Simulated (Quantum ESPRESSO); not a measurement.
**Angle-resolved view of the (110) face of bcc Ta (8-atom slab)**

Wanted: the bands by layer, the work function or ionisation potential, and valence spectra of the (110) face of bcc Ta (8-atom slab). Spin–orbit coupling is left out of the bands unless a step names it.

Method: DFT, PBEsol, plane waves, ultrasoft GBRV pseudopotentials, scalar-relativistic, in Quantum ESPRESSO 7.5.

**1. Starting point**

The cell holds 8 atoms: 8 Ta. Cell: a = 3.303 Å, b = 2.860 Å, c = 30.349 Å, α = 90.0°, β = 90.0°, γ = 54.7°. It derives from Ta. How the cell was made: stoichiometric; both faces alike; layers: 8. Regions: L1, 1 atom (1 Ta); L2, 1 atom (1 Ta); L3, 1 atom (1 Ta); mid, 2 atoms (2 Ta); rest, 3 atoms (3 Ta). Vacuum lies along c.

**2. Relaxing the atoms**

Levels and vacuum steps follow bond lengths, so the atoms are relaxed first. 2 atoms are held to stand for the bulk.

Contents of relax.in:

```
&control
  calculation = 'relax'
  prefix = 'pes'
  outdir = './tmp'
  pseudo_dir = './pp'
  tprnfor = .true.
  nstep = 45
  forc_conv_thr = 0.00117
/
&system
  ibrav = 0
  nat = 8
  ntyp = 1
  ecutwfc = 40.0
  ecutrho = 200.0
  occupations = 'smearing'
  nbnd = 60
  smearing = 'fd'
  degauss = 0.00367
/
&electrons
  conv_thr = 4.8e-08
  mixing_beta = 0.3
  electron_maxstep = 120
  mixing_mode = 'local-TF'
/
&ions
/
ATOMIC_SPECIES
Ta 180.9479 ta_pbesol_v1.uspp.F.UPF
CELL_PARAMETERS angstrom
 3.303000000 0.000000000 0.000000000
 1.651500000 2.335573698 0.000000000
 0.000000000 0.000000000 30.349015888
ATOMIC_POSITIONS crystal
Ta 0.000000000 0.000000000 0.769350017
Ta 0.500000000 0.000000000 0.692392869
Ta 0.000000000 0.000000000 0.615435722
Ta 0.500000000 0.000000000 0.538478574 0 0 0
Ta 0.000000000 0.000000000 0.461521426 0 0 0
Ta 0.500000000 0.000000000 0.384564278
Ta 0.000000000 0.000000000 0.307607131
Ta 0.500000000 0.000000000 0.230649983
K_POINTS automatic
12 12 1 0 0 0
```

The run is started by

```
$ OMP_NUM_THREADS=1 mpirun -n 4 pw.x -nk 4 -in relax.in > relax.out
```

The program printed:

```text
Program PWSCF v.7.5 starts

     This program is part of the open-source Quantum ESPRESSO suite
     for quantum simulation of materials; please cite
         "P. Giannozzi et al., J. Phys.:Condens. Matter 21 395502 (2009);
         "P. Giannozzi et al., J. Phys.:Condens. Matter 29 465901 (2017);
         "P. Giannozzi et al., J. Chem. Phys. 152 154105 (2020);
          URL
     in publications or presentations arising from this work. More details at

     Parallel version (MPI & OpenMP), running on       4 processor cores
     Number of MPI processes:                 4
     Threads/MPI process:                     1

     MPI processes distributed on     1 nodes
     126805 MiB available memory on the printing compute node when the environment starts

     Current dimensions of program PWSCF are:
     Max number of different atomic species (ntypx) = 10
     Max number of k-points (npk) =  40000
     Max angular momentum in pseudopotentials (lmaxx) =  4
     Message from routine setup:
     using ibrav=0 with symmetry is DISCOURAGED, use correct ibrav instead

     K-points division:     npool     =       4
     Subspace diagonalization in iterative solution of the eigenvalue problem:
     a serial algorithm will be used

     G-vector sticks info
     --------------------
     sticks:   dense  smooth     PW     G-vecs:    dense   smooth      PW
     Sum         437     345    129                75351    53963   10971

     Using Slab Decomposition

     bravais-lattice index     =            0
     lattice parameter (alat)  =       6.2418  a.u.
     unit-cell volume          =    1579.9501 (a.u.)^3
     number of atoms/cell      =            8
     number of atomic types    =            1
     number of electrons       =       104.00
     number of Kohn-Sham states=           60
     kinetic-energy cutoff     =      40.0000  Ry
     charge density cutoff     =     200.0000  Ry
     scf convergence threshold =      4.8E-08
     mixing beta               =       0.3000
     number of iterations used =            8  local-TF  mixing
     energy convergence thresh.=      1.0E-04
     force convergence thresh. =      1.2E-03
     Exchange-correlation= SLA  PW   PSX  PSC
                           (   1   4  10   8   0   0   0)
     nstep                     =           45

     celldm(1)=   6.241765  celldm(2)=   0.000000  celldm(3)=   0.000000
     celldm(4)=   0.000000  celldm(5)=   0.000000  celldm(6)=   0.000000

     crystal axes: (cart. coord. in units of alat)
               a(1) = (   1.000000   0.000000   0.000000 )
               a(2) = (   0.500000   0.707107   0.000000 )
               a(3) = (   0.000000   0.000000   9.188318 )

     reciprocal axes: (cart. coord. in units 2 pi/alat)
               b(1) = (  1.000000 -0.707107  0.000000 )
               b(2) = (  0.000000  1.414214  0.000000 )
               b(3) = (  0.000000  0.000000  0.108834 )

     PseudoPot. # 1 for Ta read from file:
     ./pp/ta_pbesol_v1.uspp.F.UPF
     Pseudo is Ultrasoft + core correction, Zval = 13.0
     Generated by new atomic code, or converted to UPF format
     Using radial grid of  921 points,  7 beta functions with:
                l(1) =   0
                l(2) =   0
                l(3) =   1
                l(4) =   1
                l(5) =   2
                l(6) =   2
                l(7) =   3
     Q(r) pseudized with  6 coefficients,  rinner =    1.300   1.300   1.300
                                                       1.300   1.300   1.300
                                                       1.300

     atomic species   valence    mass     pseudopotential
     Ta               13.00   180.94790     Ta( 1.00)

      8 Sym. Ops., with inversion, found ( 4 have fractional translation)

   Cartesian axes

     site n.     atom                  positions (alat units)
         1        Ta     tau(   1) = (   0.0000000   0.0000000   7.0690330  )
         2        Ta     tau(   2) = (   0.5000000   0.0000000   6.3619262  )
         3        Ta     tau(   3) = (   0.0000000   0.0000000   5.6548194  )
         4        Ta     tau(   4) = (   0.5000000   0.0000000   4.9477126  )
         5        Ta     tau(   5) = (   0.0000000   0.0000000   4.2406058  )
         6        Ta     tau(   6) = (   0.5000000   0.0000000   3.5334991  )
         7        Ta     tau(   7) = (   0.0000000   0.0000000   2.8263923  )
         8        Ta     tau(   8) = (   0.5000000   0.0000000   2.1192855  )

     number of k points=    43  Fermi-Dirac smearing, width (Ry)=  0.0037
                       cart. coord. in units 2pi/alat
        k(    1) = (   0.0000000   0.0000000   0.0000000), wk =   0.0138889
        k(    2) = (   0.0000000   0.1178511   0.0000000), wk =   0.0277778
        k(    3) = (   0.0000000   0.2357023   0.0000000), wk =   0.0277778
        k(    4) = (   0.0000000   0.3535534   0.0000000), wk =   0.0277778
        k(    5) = (   0.0000000   0.4714045   0.0000000), wk =   0.0277778
        k(    6) = (   0.0000000   0.5892557   0.0000000), wk =   0.0277778
        k(    7) = (   0.0000000  -0.7071068   0.0000000), wk =   0.0138889
        k(    8) = (   0.0833333  -0.0589256   0.0000000), wk =   0.0555556
        k(    9) = (   0.0833333   0.1767767   0.0000000), wk =   0.0555556
        k(   10) = (   0.0833333   0.2946278   0.0000000), wk =   0.0555556
        k(   11) = (   0.0833333   0.4124790   0.0000000), wk =   0.0555556
        k(   12) = (   0.0833333   0.5303301   0.0000000), wk =   0.0555556
        k(   13) = (   0.0833333  -0.7660323   0.0000000), wk =   0.0555556
        k(   14) = (   0.1666667  -0.1178511   0.0000000), wk =   0.0555556
        k(   15) = (   0.1666667   0.0000000   0.0000000), wk =   0.0277778
        k(   16) = (   0.1666667   0.2357023   0.0000000), wk =   0.0555556
[...]
k(   36) = (   0.4166667  -0.0589256   0.0000000), wk =   0.0555556
        k(   37) = (   0.4166667  -1.0017346   0.0000000), wk =   0.0555556
        k(   38) = (   0.4166667  -0.8838835   0.0000000), wk =   0.0555556
        k(   39) = (   0.4166667  -0.7660323   0.0000000), wk =   0.0555556
        k(   40) = (  -0.5000000   0.3535534   0.0000000), wk =   0.0277778
        k(   41) = (  -0.5000000   0.4714045   0.0000000), wk =   0.0555556
        k(   42) = (  -0.5000000   0.5892557   0.0000000), wk =   0.0555556
        k(   43) = (  -0.5000000   0.7071068   0.0000000), wk =   0.0277778

     Dense  grid:    75351 G-vectors     FFT dimensions: (  30,  25, 270)

     Smooth grid:    53963 G-vectors     FFT dimensions: (  30,  24, 240)

[...]
smearing contrib. (-TS)   =      -0.00674828 Ry
     internal energy E=F+TS    =   -1133.80913727 Ry

     The total energy is F=E-TS. E is the sum of the following terms:
     one-electron contribution =   -7209.27516419 Ry
     hartree contribution      =    3622.28182084 Ry
     xc contribution           =    -335.85287677 Ry
     ewald contribution        =    2789.03708286 Ry

     convergence has been achieved in   8 iterations

[...]
Forces acting on atoms (cartesian axes, Ry/au):

     atom    1 type  1   force =     0.00000000    0.00000000   -0.02414814
     atom    2 type  1   force =     0.00000000    0.00000000    0.01198172
     atom    3 type  1   force =     0.00000000    0.00000000    0.00314620
     atom    4 type  1   force =     0.00000000    0.00000000   -0.00057092
     atom    5 type  1   force =     0.00000000    0.00000000    0.00057092
     atom    6 type  1   force =     0.00000000    0.00000000   -0.00314620
     atom    7 type  1   force =     0.00000000    0.00000000   -0.01198172
     atom    8 type  1   force =     0.00000000    0.00000000    0.02414814

     Total force =     0.038382     Total SCF correction =     0.000692
     Energy error            =      1.9E-03 Ry
     Gradient error          =      2.4E-02 Ry/Bohr

     number of scf cycles    =   2
     number of bfgs steps    =   1

     energy             old  =   -1133.8140148016 Ry
     energy             new  =   -1133.8158855492 Ry

     CASE: energy            _new < energy            _old

     WARNING: bfgs curvature condition failed, Theta= 0.938
     new trust radius        =       0.0301088728 bohr
     new conv_thr            =       0.0000000090 Ry

ATOMIC_POSITIONS (crystal)
Ta               0.0000000000        0.0000000000        0.7683477634
Ta               0.5000000000        0.0000000000        0.6929330251
Ta               0.0000000000        0.0000000000        0.6155562428
Ta               0.5000000000        0.0000000000        0.5384785740    0   0   0
Ta               0.0000000000        0.0000000000        0.4615214260    0   0   0
Ta               0.5000000000        0.0000000000        0.3844437572
Ta              -0.0000000000        0.0000000000        0.3070669749
Ta               0.5000000000        0.0000000000        0.2316522366

     XML data file
     NEW-OLD atomic charge density approx. for the potential

[...]
per-process dynamical memory:   171.3 Mb

     Self-consistent Calculation

[...]
End of self-consistent calculation

[...]
k = 0.3333 0.0000 0.0000 (  6
[... cut ...]
 spent up to now is     3782.0 secs

[...]
total energy              =   -1133.82248515 Ry
     estimated scf accuracy    <       0.00005063 Ry

     iteration #  4     ecut=    40.00 Ry     beta= 0.30
     Davidson diagonalization with overlap
     ethr =  4.87E-08,  avg # of iterations =  3.2

     negative rho (up, down):  7.645E-01 0.000E+00

     total cpu time spent up to now is     3840.3 secs

     total energy              =   -1133.82249242 Ry
     estimated scf accuracy    <       0.00001213 Ry

     iteration #  5     ecut=    40.00 Ry     beta= 0.30
     Davidson diagonalization with overlap
     ethr =  1.17E-08,  avg # of iterations =  2.9

     negative rho (up, down):  7.645E-01 0.000E+00

     total cpu time spent up to now is     3860.7 secs

     total energy              =   -1133.82249293 Ry
     estimated scf accuracy    <       0.00000411 Ry

     iteration #  6     ecut=    40.00 Ry     beta= 0.30
     Davidson diagonalization with overlap
     ethr =  3.95E-09,  avg # of iterations =  2.7

     negative rho (up, down):  7.645E-01 0.000E+00

     total cpu time spent up to now is     3879.5 secs

     total energy              =   -1133.82249315 Ry
     estimated scf accuracy    <       0.00000009 Ry

     iteration #  7     ecut=    40.00 Ry     beta= 0.30
     Davidson diagonalization with overlap
     ethr =  8.73E-11,  avg # of iterations =  5.2

     negative rho (up, down):  7.645E-01 0.000E+00

     total cpu time spent up to now is     3904.1 secs

     total energy              =   -1133.82249320 Ry
     estimated scf accuracy    <       0.00000010 Ry

     iteration #  8     ecut=    40.00 Ry     beta= 0.30
     Davidson diagonalization with overlap
     ethr =  8.73E-11,  avg # of iterations =  2.0

     negative rho (up, down):  7.645E-01 0.000E+00

     total cpu time spent up to now is     3926.6 secs

     total energy              =   -1133.82249321 Ry
     estimated scf accuracy    <       0.00000002 Ry

     iteration #  9     ecut=    40.00 Ry     beta= 0.30
     Davidson diagonalization with overlap
     ethr =  1.56E-11,  avg # of iterations =  2.3

     negative rho (up, down):  7.645E-01 0.000E+00

     total cpu time spent up to now is     3947.0 secs

     total energy              =   -1133.82249321 Ry
     estimated scf accuracy    <          1.6E-09 Ry

     iteration # 10     ecut=    40.00 Ry     beta= 0.30
     Davidson diagonalization with overlap
     ethr =  1.54E-12,  avg # of iterations =  3.3

     negative rho (up, down):  7.645E-01 0.000E+00

     total cpu time spent up to now is     3966.8 secs

     total energy              =   -1133.82249321 Ry
     estimated scf accuracy    <          2.9E-09 Ry

     iteration # 11     ecut=    40.00 Ry     beta= 0.30
     Davidson diagonalization with overlap
     ethr =  1.54E-12,  avg # of iterations =  2.0

     negative rho (up, down):  7.645E-01 0.000E+00

     total cpu time spent up to now is     3982.9 secs

     End of self-consistent calculation

[...]
k = 0.0833 0.4125 0.0000 (  6758 PWs)   bands (ev):

[...]
k = 0.0833 0.5303 0.0000 (  6701 PWs)   bands (ev):

[...]
k = 0.0833-0.7660 0.0000 (  6668 PWs)   bands (ev):

[...]
k = 0.1667-0.1179 0.0000 (  6780 PWs)   bands (ev):

[...]
k = 0.1667 0.0000 0.0000 (  6789 PWs)   bands (ev):

[...]
k = 0.1667 0.2357 0.0000 (  6787 PWs)   bands (ev):

[...]
k = 0.1667 0.3536 0.0000 (  6767 PWs)   bands (ev):

[...]
k = 0.1667 0.4714 0.0000 (  6732 PWs)   bands (ev):

[...]
11.2198  11.2930  11.8584  11.9305

          k = 0.1667-0.8250 0.0000 (  6707 PWs)   bands (ev):

[...]
12.5284  12.5751  12.7454  12.8984

          k = 0.1667-0.7071 0.0000 (  6680 PWs)   bands (ev):

[...]
12.6504  13.1451  13.1834  13.4466

          k = 0.2500-0.1768 0.0000 (  6769 PWs)   bands (ev):

[...]
11.5386  11.5435  12.5444  12.5950

          k = 0.2500-0.0589 0.0000 (  6765 PWs)   bands (ev):

[...]
10.9552  11.0870  11.9249  11.9512

          k = 0.2500 0.2946 0.0000 (  6773 PWs)   bands (ev):

[...]
11.7801  11.7867  12.4981  12.5008

          k = 0.2500 0.4125 0.0000 (  6740 PWs)   bands (ev):

[...]
11.5378  11.5987  12.0112  12.0772

          k = 0.2500-0.8839 0.0000 (  6721 PWs)   bands (ev):

[...]
7.3298   7.6764   7.8212   7.9837   8.1200   8.1966   8.2742   8.2773
     8.7964   9.0073   9.2419   9.5657   9.6914   9.8563  10.4555  10.6911
    11.1756  11.3693  11.8289  12.1947

          k = 0.2500-0.7660 0.0000 (  6687 PWs)   bands (ev):

   -57.7657 -57.7657 -57.3289 -57.3232 -57.3136 -57.2978 -57.2780 -57.2713
   -24.6694 -24.6694 -24.5062 -24.5051 -24.4735 -24.4715 -24.3581 -24.3257
   -24.2928 -24.2778 -24.2210 -24.1818 -24.1125 -24.0952 -24.0774 -24.0269
   -23.9609 -23.9308 -23.8452 -23.7553 -23.6301 -23.5513 -23.5067 -23.5018
     6.5440   6.5721   6.6180   6.6710   6.7395   6.7746   7.0551   7.0912
     7.1830   7.4769   7.7209   7.7501   8.0045   8.0705   8.1081   8.1709
     8.7139   8.9836   9
[key lines of the parts left out:]
the Fermi energy is     9.6283 ev
```

Wall time 74 min (4 MPI ranks of Intel Xeon at 2.50GHz (Skylake/Cascade Lake), shared host); 4.9 h of CPU time.

Relaxation path:

```tsv
step	energy less that of the first step (eV)	largest force (eV/Å)
1	0.0000	0.7038
2	-0.0255	0.6209
3	-0.0480	0.5171
4	-0.0713	0.3430
5	-0.0845	0.2378
6	-0.0868	0.2229
7	-0.0892	0.2027
8	-0.0925	0.1745
9	-0.0967	0.1339
10	-0.1016	0.1298
11	-0.1065	0.1877
12	-0.1095	0.2153
13	-0.1121	0.1928
14	-0.1154	0.1404
15	-0.1169	0.1598
16	-0.1171	0.1574
```

The atoms that moved most (Å):

```tsv
atom	dx	dy	dz	length
Ta1	0.000	0.000	-0.205	0.205
Ta8	0.000	0.000	0.205	0.205
Ta7	0.000	0.000	0.075	0.075
Ta2	0.000	0.000	-0.075	0.075
Ta6	0.000	0.000	0.044	0.044
Ta3	0.000	0.000	-0.044	0.044
```

Final coordinates:

```cif
data_structure
_symmetry_space_group_name_H-M 'P 1'
_symmetry_Int_Tables_number 1
_cell_length_a 3.3030
_cell_length_b 2.8605
_cell_length_c 30.3490
_cell_angle_alpha 90.000
_cell_angle_beta 90.000
_cell_angle_gamma 54.736
_cell_volume 234.12
loop_
_atom_site_label
_atom_site_type_symbol
_atom_site_fract_x
_atom_site_fract_y
_atom_site_fract_z
_atom_site_occupancy
Ta1 Ta 0.00000 0.00000 0.76260 1
Ta2 Ta 0.50000 0.00000 0.68991 1
Ta3 Ta 0.00000 0.00000 0.61400 1
Ta4 Ta 0.50000 0.00000 0.53848 1
Ta5 Ta 0.00000 0.00000 0.46152 1
Ta6 Ta 0.50000 0.00000 0.38600 1
Ta7 Ta 0.00000 0.00000 0.31009 1
Ta8 Ta 0.50000 0.00000 0.23740 1
```

This step gave:

| Item | Value |
| --- | --- |
| free energy | -15426.4426 eV |
| Fermi energy | 9.622 eV |

The relaxation ends 15 meV an atom lower, with a reported largest force of 0.16 eV/Å.

(Part 1 of 5 ends here.)

[Logs are printed without paths, hosts, clocks, repeated set-up lines and the standing remarks that a program may print on its own settings, such as how far it seeks lower states.]

[Hosts, paths, dates, database ids (printed as entryN), source tags and the programs' standing remarks are cut or masked in the printed files.]

[Maps of the electrostatic potential energy from the unnamed code leave out the sawtooth potential of an applied field or a dipole correction, so their vacuum need not be flat; work functions include it.]
